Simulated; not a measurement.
# Does disorder add resistance in series? Ru(0001) layers with 75 % Al

Two lengths of the disordered region are known. What area resistance does the third give?

**Method.** Plane waves with PAW datasets at their recommended cutoffs (420 eV for most), Fermi-Dirac smearing; ballistic transmission by layer matching. The area resistance is RA = A (h/2e²)(1/T − 1/N), with T the zone-mean transmission per spin and N the lead's channels, both averaged over a few energies near the Fermi level; for magnets each spin is taken apart, with h/e², and the two conduct in parallel. Lateral cell 2x2, PBE, a fresh random draw for each length.

Results; the value marked ? is to be predicted:

| length (Å) | channels N | RA (fΩ m²) |
| --- | --- | --- |
| 4.28 | 5.460 | 1.54 |
| 12.8 | 5.427 | 4.27 |
| 21.4 | 5.460 | ? |

**Fit on the rows shown.**

Ohm's law makes RA linear in the length: the slope is (4.27 − 1.54)/(12.8 − 4.28) = 0.319 fΩ m² per Å, or 319 µΩ cm. Then 4.27 + 0.319 × 8.56. Predicted: 7.00 fΩ m².

Check against the run:

4.78 fΩ m², so the prediction is 46 % too high. The three lengths together give 189 µΩ cm. Single draws scatter; these runs don't part the causes of the miss, and leave the question open.

Caveats: The scatterers repeat sideways with the small cell. The slope is a raw one; a model of isotropic scattering puts it 1.00 times the bulk value over these lengths. Atoms sit unrelaxed on the host's lattice, and the pair may not mix at random in practice.

Measured cost of this study's runs, whether or not they are used above (SCF and transmission, PBE, k-mesh 5×5×1, cutoff 420 eV), all on 4 threads of Arm Neoverse V1, shared host:

| formula | atoms | wall time |
| --- | --- | --- |
| AlRu7 | 48 | 4.6 min |
| Al9Ru23 | 64 | 16 min |
| Al3Ru5 | 80 | 21 min |
